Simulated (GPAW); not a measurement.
# STM contrast on Ta2NOS MXene monolayer

Wanted: filled- and empty-state images of Ta2NOS MXene monolayer, with its work function.

Method: GPAW, PAW setups; layer in a repeated cell with vacuum, relaxation of atoms and in-plane cell, in the first sound run; inputs show where later runs differ, in GPAW 26.7.0.

## 1. The structure

The cell holds 5 atoms: 1 S, 2 Ta, 1 N and 1 O. Cell: a = 3.155 Å, b = 3.155 Å, c = 23.533 Å, α = 90.0°, β = 90.0°, γ = 120.0°. Vacuum lies along c.

## 2. Relaxing the atoms

The atoms are relaxed first, since the surface dipole, and with it the work function, follows the positions of the outer layers.

The input, run.py:

```python
import json
import numpy as np
from ase import Atoms
from ase.filters import FrechetCellFilter
from ase.optimize import BFGS
from gpaw import GPAW, PW

slab = Atoms(
    ['S', 'Ta', 'N', 'Ta', 'O'],
    positions=[
        [-0.00000, 1.82130, 9.00000],
        [1.57729, 0.91065, 10.82737],
        [0.00000, 0.00000, 12.07208],
        [-0.00000, 1.82130, 13.31679],
        [1.57729, 0.91065, 14.53293]],
    cell=[[3.15458, 0.0, 0.0], [-1.57729, 2.73195, 0.0], [0.0, 0.0, 23.5329]],
    pbc=[True, True, True])

slab.calc = GPAW(mode=PW(600), xc='PBE', kpts={'size': (12, 12, 1), 'gamma': True},
                 occupations={'name': 'fermi-dirac', 'width': 0.05}, nbands='160%',
                 convergence={'density': 1e-05}, maxiter=200,
                 symmetry={'tolerance': 1e-3}, txt='slab.txt')
result = {}
# The in-plane cell is free; stress needs a cell that repeats along all three vectors
path = []
opt = BFGS(FrechetCellFilter(slab, mask=[1, 1, 0, 0, 0, 1]), maxstep=0.2)
opt.attach(lambda: path.append((slab.get_potential_energy(), slab.positions.tolist(), slab.get_forces().tolist())))
result['relaxed'] = bool(opt.run(fmax=0.02, steps=45))
result['path'] = path
result['cell'] = slab.cell.tolist()
print('in-plane lattice', slab.cell.cellpar().round(4)[[0, 1, 5]])
energy = slab.get_potential_energy()
fermi = slab.calc.get_fermi_level()
v = slab.calc.get_electrostatic_potential().mean((0, 1)) - fermi
n = slab.calc.get_pseudo_density().mean((0, 1))
L = slab.cell[2, 2]
z = np.arange(len(v)) * L / len(v)
low, high = slab.positions[:, 2].min(), slab.positions[:, 2].max()
below, above = np.interp([low - 6.8, high + 6.8], z, v)
slopes = [np.interp(x, z, np.gradient(v, z)) for x in (low - 6.8, high + 6.8)]
eps = np.array([[slab.calc.get_eigenvalues(k, s) for k in range(len(slab.calc.get_ibz_k_points()))]
                for s in range(slab.calc.get_number_of_spins())]) - fermi
top, bottom = eps[eps < 0].max(), eps[eps > 0].min()
dipole = slab.get_dipole_moment()[2]
print(f'energy {energy:.4f} eV, Fermi level {fermi:.4f} eV, dipole {dipole:.5f} e A')
print(f'potential 6.8 A off the faces, from the Fermi level: lower {below:.4f} eV, upper {above:.4f} eV')
print(f'slope of the potential there: lower {slopes[0]:.5f}, upper {slopes[1]:.5f} eV/A')
print(f'nearest levels on the mesh: {top:.4f} and {bottom:.4f} eV')
print('magnetic moment', round(slab.get_magnetic_moment(), 3))
result.update(energy=energy, fermi=fermi, dipole=dipole, below=below, above=above, slopes=slopes, edges=[top, bottom],
              z=z.tolist(), v=v.tolist(), n=n.tolist(), positions=slab.positions.tolist(),
              forces=slab.get_forces(apply_constraint=False).tolist(), moments=slab.get_magnetic_moments().tolist())
json.dump(result, open('result.json', 'w'))
```

Run with:

```console
$ OMP_NUM_THREADS=1 OPENBLAS_NUM_THREADS=1 python run.py
```

Log:

```text
Step          Energy          fmax
BFGS:    0      -43.709128        2.343981
BFGS:    1      -43.874289        1.744958
BFGS:    2      -44.047496        1.313298
BFGS:    3      -44.088300        1.068675
BFGS:    4      -44.158395        0.897078
BFGS:    5      -44.179145        0.405007
BFGS:    6      -44.198389        0.338344
BFGS:    7      -44.244881        0.370580
BFGS:    8      -44.256144        0.237876
BFGS:    9      -44.262530        0.071831
BFGS:   10      -44.263122        0.043866
BFGS:   11      -44.263386        0.027114
BFGS:   12      -44.263730        0.017723
in-plane lattice [  3.1887   3.1888 120.    ]
energy -44.2584 eV, Fermi level 0.0912 eV, dipole -0.00008 e A
potential 6.8 A off the faces, from the Fermi level: lower 5.0397 eV, upper 5.0393 eV
slope of the potential there: lower -0.00033, upper 0.00024 eV/A
nearest levels on the mesh: -0.0289 and 0.0540 eV
magnetic moment 0.0
```

The job ended after 23 min (1 thread of Arm Neoverse V1, shared host; peak memory 0.67 GiB).

Numbers from this step:

```yaml
dipole_along_the_normal: -7.66e-5 e·Å
levels_nearest_the_fermi_level_on_the_mesh: -0.02885, 0.05402 eV from the Fermi level
```

The electrostatic potential energy of an electron (without an applied field's), less the Fermi level, planar mean oscillates, so the rows of the table below give means over windows of 0.5 Å about each position, cut where the curve ends. Its maxima inside the range that stand out by 2 % of the span (Å: eV): 9.94: -6.25, 11.68: -9.29, 12.46: -11.9, 14.03: -11.9. Its minima: 9.24: -19.1, 10.89: -23.9, 12.12: -15.2, 13.25: -24.6, 14.21: -12.7.

The electrostatic potential energy of an electron (without an applied field's), less the Fermi level, planar mean by z; means over each step:

```tsv
z (Å)	electrostatic potential energy of an electron (without an applied field's), less the Fermi level, planar mean (eV)
0.0	5.04
0.5	5.04
1.0	5.04
1.5	5.04
2.0	5.04
2.5	5.04
3.0	5.04
3.5	5.04
4.0	5.04
4.5	5.04
5.0	5.04
5.5	5.04
6.0	5.04
6.5	5.03
7.0	4.99
7.5	4.81
8.0	3.92
8.5	-0.303
9.0	-13.1
9.5	-13.7
10.0	-7.37
10.5	-17.0
11.0	-21.9
11.5	-11.8
12.0	-13.0
12.5	-13.1
13.0	-21.1
13.5	-20.4
14.0	-12.6
14.5	-6.62
15.0	2.72
15.5	4.67
16.0	4.97
16.5	5.03
17.0	5.04
17.5	5.04
18.0	5.04
18.5	5.04
19.0	5.04
19.5	5.04
20.0	5.04
20.5	5.04
21.0	5.04
21.5	5.04
22.0	5.04
22.5	5.04
23.0	5.04
```

The pseudo valence density, planar mean oscillates, so the rows of the table below give means over windows of 1 Å about each position, cut where the curve ends. Its maxima inside the range that stand out by 2 % of the span (Å: e/Å³): 9.6: 0.508, 10.8: 1.31, 12.2: 0.767, 13.2: 1.35, 14.3: 0.896. Its minima: 9.9: 0.467, 11.5: 0.614, 12.6: 0.711, 13.8: 0.782.

Pseudo valence density, planar mean against z; means over each step:

z (Å), pseudo valence density, planar mean (e/Å³) and a bar:
```
        5       0.00 
        6       0.00 
        7       0.00 
        8       0.08 ##
        9       0.39 ###########
       10       0.54 ################
       11       1.03 ##############################
       12       0.71 ####################
       13       1.04 ##############################
       14       0.85 #########################
       15       0.24 #######
       16       0.01 
       17       0.00 
       18       0.00
```

The relaxation lowered the energy of the cell by 0.556 eV (energies extrapolated to zero smearing; the optimiser's log prints free energies). The largest force left on a free atom is 0.018 eV/Å.

## 3. The slab's potential

The work function is the vacuum plateau of the electrostatic potential less the Fermi level; a dipole layer lets the two faces have plateaus of their own.

This step: GPAW, PAW setups; slab in vacuum (GPAW 26.7.0).

The cell differs from the one that the last finished run ended in (c 23.533 → 23.057 Å).

The input, run.py:

```python
import json
import numpy as np
from ase import Atoms
from ase.dft.stm import STM
from gpaw import GPAW, PW

slab = Atoms(
    ['S', 'Ta', 'N', 'Ta', 'O'],
    positions=[
        [-0.00000, 1.84103, 9.00000],
        [1.59437, 0.92051, 10.63163],
        [0.00000, 0.00000, 11.88325],
        [-0.00000, 1.84103, 13.00102],
        [1.59437, 0.92051, 14.05696]],
    cell=[[3.18875, 0.0, 0.0], [-1.59437, 2.76154, 0.0], [0.0, 0.0, 23.057]],
    pbc=[True, True, False])

slab.calc = GPAW(mode=PW(500), xc='PBE', kpts={'size': (12, 12, 1), 'gamma': True},
                 occupations={'name': 'fermi-dirac', 'width': 0.05}, nbands='160%',
                 convergence={'density': 1e-05}, maxiter=200,
                 poissonsolver={'dipolelayer': 'xy'},
                 symmetry={'tolerance': 1e-3}, txt='slab.txt')
result = {}
energy = slab.get_potential_energy()
fermi = slab.calc.get_fermi_level()
v = slab.calc.get_electrostatic_potential().mean((0, 1)) - fermi
n = slab.calc.get_pseudo_density().mean((0, 1))
L = slab.cell[2, 2]
z = np.arange(len(v)) * L / len(v)
low, high = slab.positions[:, 2].min(), slab.positions[:, 2].max()
below, above = np.interp([low - 6.8, high + 6.8], z, v)
slopes = [np.interp(x, z, np.gradient(v, z)) for x in (low - 6.8, high + 6.8)]
eps = np.array([[slab.calc.get_eigenvalues(k, s) for k in range(len(slab.calc.get_ibz_k_points()))]
                for s in range(slab.calc.get_number_of_spins())]) - fermi
top, bottom = eps[eps < 0].max(), eps[eps > 0].min()
dipole = slab.get_dipole_moment()[2]
print(f'energy {energy:.4f} eV, Fermi level {fermi:.4f} eV, dipole {dipole:.5f} e A')
print(f'potential 6.8 A off the faces, from the Fermi level: lower {below:.4f} eV, upper {above:.4f} eV')
print(f'slope of the potential there: lower {slopes[0]:.5f}, upper {slopes[1]:.5f} eV/A')
print(f'nearest levels on the mesh: {top:.4f} and {bottom:.4f} eV')
print('magnetic moment', round(slab.get_magnetic_moment(), 3))
result.update(energy=energy, fermi=fermi, dipole=dipole, below=below, above=above, slopes=slopes, edges=[top, bottom],
              z=z.tolist(), v=v.tolist(), n=n.tolist(), positions=slab.positions.tolist(),
              forces=slab.get_forces(apply_constraint=False).tolist(), moments=slab.get_magnetic_moments().tolist())

# Images need the states of the whole zone, up to time reversal
slab.calc = slab.calc.fixed_density(symmetry={'point_group': False}, txt='states.txt', nbands='250%',
                                    convergence={'bands': 'CBM+1.3'})
stm = STM(slab)
result['stm'] = []
for bias in [-1.0, 1.0]:
    height = high + 4.0
    current = stm.get_averaged_current(bias, height)
    x, y, h = stm.scan(bias, current)
    i, f = divmod(height / L * stm.ldos.shape[2], 1)
    I = abs((1 - f) * stm.ldos[:, :, int(i)] + f * stm.ldos[:, :, int(i) + 1])
    print(f'bias {bias} V: mean current at 4.0 A {current:.4e}, corrugation {np.ptp(h):.4f} A')
    result['stm'].append(dict(bias=bias, current=current, h=(h - high).tolist(), I=I.tolist()))
json.dump(result, open('result.json', 'w'))
```

Log:

```text
energy -43.4812 eV, Fermi level 0.2011 eV, dipole 0.00004 e A
potential 6.8 A off the faces, from the Fermi level: lower 5.0423 eV, upper 5.0349 eV
slope of the potential there: lower -0.00064, upper 0.00026 eV/A
nearest levels on the mesh: -0.0294 and 0.0556 eV
magnetic moment 0.0
bias -1.0 V: mean current at 4.0 A 1.7856e-07, corrugation 0.2853 A
bias 1.0 V: mean current at 4.0 A 4.1402e-07, corrugation 0.1671 A
```

The job ended after 7.6 min (1 thread; peak memory 0.78 GiB).

This step gave:

- dipole along the normal: 3.71e-5 e·Å
- levels nearest the Fermi level on the mesh: -0.02941, 0.05556 eV from the Fermi level
- upper work function: 5.035 eV
- lower work function: 5.042 eV
- corrugation -1: 0.2853 Å
- corrugation 1: 0.1671 Å

The electrostatic potential energy of an electron (without an applied field's), less the Fermi level, planar mean oscillates, so the rows of the table below give means over windows of 1 Å about each position, cut where the curve ends. Its maxima inside the range that stand out by 2 % of the span (Å: eV): 9.7: -6.25, 11.4: -9.33, 12.2: -12.0, 13.7: -11.8. Its minima: 9.0: -19.0, 10.7: -23.9, 11.9: -15.2, 13.0: -24.6, 13.9: -12.6.

Electrostatic potential energy of an electron (without an applied field's), less the Fermi level, planar mean against z; means over each step:

```tsv
z (Å)	electrostatic potential energy of an electron (without an applied field's), less the Fermi level, planar mean (eV)
0	5.04
1	5.04
2	5.04
3	5.04
4	5.04
5	5.04
6	5.03
7	4.91
8	1.94
9	-13.3
10	-11.9
11	-17.1
12	-12.9
13	-20.7
14	-9.83
15	3.62
16	4.99
17	5.03
18	5.03
19	5.03
20	5.03
21	5.03
22	5.03
```

Pseudo valence density, planar mean against z:

```tsv
z (Å)	pseudo valence density, planar mean (e/Å³)
5.5	4.7e-5
6.0	2.1e-4
6.5	0.00100
7.0	0.00503
7.5	0.0244
8.0	0.119
8.5	0.353
9.0	0.405
9.5	0.494
10.0	0.530
10.5	1.21
11.0	0.894
11.5	0.652
12.0	0.759
12.5	0.774
13.0	1.31
13.5	0.822
14.0	0.892
14.5	0.407
15.0	0.0637
15.5	0.0103
16.0	0.00170
16.5	3.0e-4
17.0	5.6e-5
```

Tip height over the top atom over a1 and a2. Sample bias -1 V, constant current at the mean current 4.0 Å over the top atom.

Ten even steps from '_' (3.94 Å) to '@' (4.22 Å):
```
..::----::..::..____..::..::----::..
::--====--::::::--::::::--====--::..
::--======--::::::::--======--::____
..::--==--::......::--==--::....__..
....::--::........::--::....::----::
..::::::..........::::::..::------::
....::::........::::......--::::--..
____--::......::--____..::------::..
@@__::::::::::::__@@@@::--::::--::@@
__..::------::..__@@..::......::..@@
..::::====::::....::::..____..::::..
....--==--......::--..__@@__..--::..
..::====::..::----::..____..::----::
..--==--..::--::--::......::--::--::
::----::..----::----::::----::----..
::::::____------::::..::::------____
......__..::::....@@@@....::::..__..
....::::........__@@__........::::..
```
Columns: a1 from 0 to 0.944; rows upwards: a2 from 0 to 0.944.

Local density of states summed over the bias window over a1 and a2. Sample bias -1 V, constant height 4.0 Å over the top atom.

Values in units of 1e-7 arbitrary, 12 rows by 16 columns, each cell a mean:
```
1.7 1.9 2.1 2.0 1.8 1.8 1.8 1.7 1.7 1.8 1.8 1.9 2.0 2.1 1.9 1.6
1.8 2.1 2.3 2.2 2.0 1.9 1.8 1.9 1.8 1.9 2.1 2.2 2.2 1.9 1.7 1.7
1.7 1.8 2.0 2.0 1.8 1.7 1.7 1.7 1.8 2.0 2.0 1.9 1.7 1.7 1.8 1.7
1.7 1.8 1.9 1.8 1.7 1.5 1.5 1.7 1.8 1.9 1.8 1.7 1.8 1.8 1.8 1.8
1.7 1.7 1.8 1.8 1.6 1.6 1.7 1.8 1.8 1.7 1.7 1.8 1.8 1.8 1.8 1.7
1.6 1.7 1.8 1.8 1.7 1.8 1.8 1.8 1.6 1.6 1.8 1.9 1.9 1.9 1.8 1.6
1.7 1.8 1.9 2.0 2.0 1.8 1.7 1.6 1.7 1.7 1.7 1.5 1.6 1.7 1.7 1.6
1.7 1.8 2.1 2.2 1.9 1.7 1.7 1.8 1.8 1.6 1.3 1.2 1.5 1.8 1.8 1.7
1.7 2.0 2.2 2.0 1.7 1.8 1.8 1.9 1.8 1.6 1.4 1.6 1.8 1.9 1.8 1.8
1.8 2.0 2.0 1.8 1.8 1.8 1.8 1.9 1.9 1.7 1.7 1.9 1.9 1.8 1.8 1.8
1.7 1.8 1.7 1.7 1.8 1.8 1.8 1.8 1.7 1.7 1.8 1.8 1.8 1.8 1.7 1.7
1.6 1.6 1.7 1.7 1.7 1.7 1.7 1.6 1.6 1.6 1.7 1.7 1.7 1.7 1.7 1.6
```
Columns: a1 from 0 to 0.944; rows upwards: a2 from 0 to 0.944.

Tip height over the top atom over a1 and a2. Sample bias 1 V, constant current at the mean current 4.0 Å over the top atom.

Ten even steps from '_' (3.92 Å) to '@' (4.08 Å):
```
----::::--==----%%%%----==--::::----
==::::==****++##@@##++****==::::==**
--::==##@@%%########%%@@##==::--####
::--**@@@@**********@@@@**--::::--::
--==**%%**++****++**%%**==--..____..
----++##****%%****##++------::__::--
----####********####----==********==
::%%@@##**++**##@@%%::==##%%%%%%##==
--%%####****####%%--==############==
::--++%%@@%%++--::==**++======++**==
----**@@@@**----==##++--::::--++##==
--==**##**==--==####==::..::==####==
----====------**%%##==::::==##%%**--
::::::::::..::**%%##==--==##%%**::..
--::::--::____**%%##++++##%%**____::
==--==##--__::**####**####**::__--##
----**##::..--============--..::##**
----==--::------::--::------::--==--
```
Columns: a1 from 0 to 0.944; rows upwards: a2 from 0 to 0.944.

Local density of states summed over the bias window over a1 and a2. Sample bias 1 V, constant height 4.0 Å over the top atom.

Ten even steps from '0' (3.09 × 1e-7 arbitrary) to '9' (5.03 × 1e-7 arbitrary):
```
333334446644433333
533466679766643356
434798788789743466
236997676799632343
246876666786422112
346766766764333233
347876678743466664
469866689645789875
567777776556777765
446898644565444565
346996435653113565
346764347741014774
234432368741147863
233322369743479632
433431268755786213
535641367666763146
336632345555432366
235422334543322453
```
Columns: a1 from 0 to 0.944; rows upwards: a2 from 0 to 0.944.

The potential is flat to 6.4e-4 eV/Å where it is read, so the vacuum is wide enough.

## 4. Results

- work function, upper and lower face: 5.035 and 5.042 eV
- dipole along the normal: 3.7e-5 e Å, near the numerical noise
- corrugation at -1 V: 0.285 Å as printed, 0.039 Å or less without short-wave noise
- corrugation at 1 V: 0.167 Å as printed, 0.081 Å or less without short-wave noise

At -1 V and 1 V GPAW's map carries short-wave noise, which can't be real at this height: without waves under 1.5 Å it spans 0.039 Å against 0.29 Å printed and 0.081 Å against 0.17 Å printed. The reading below uses the filtered value, which may still be too high. The corrugation at constant current is largest at 1 V, where the tip height varies by 0.081 Å over the cell. Negative sample bias images filled states, positive bias empty ones. The images are of Tersoff-Hamann type: an s-wave tip, no tip-sample forces, heights closer than in a microscope. The cell holds an odd number of electrons, so without spin polarisation it must come out metallic and without a moment, whatever its true state. The layer's cell and atoms come from the relaxation; spin-orbit coupling and temperature are left out.

[Logs are printed without paths, hosts, clocks, repeated set-up lines and the standing remarks that a program may print on its own settings, such as how far it seeks lower states.]

[Hosts, paths, dates, database ids (printed as entryN), source tags and the programs' standing remarks are cut or masked in the printed files.]
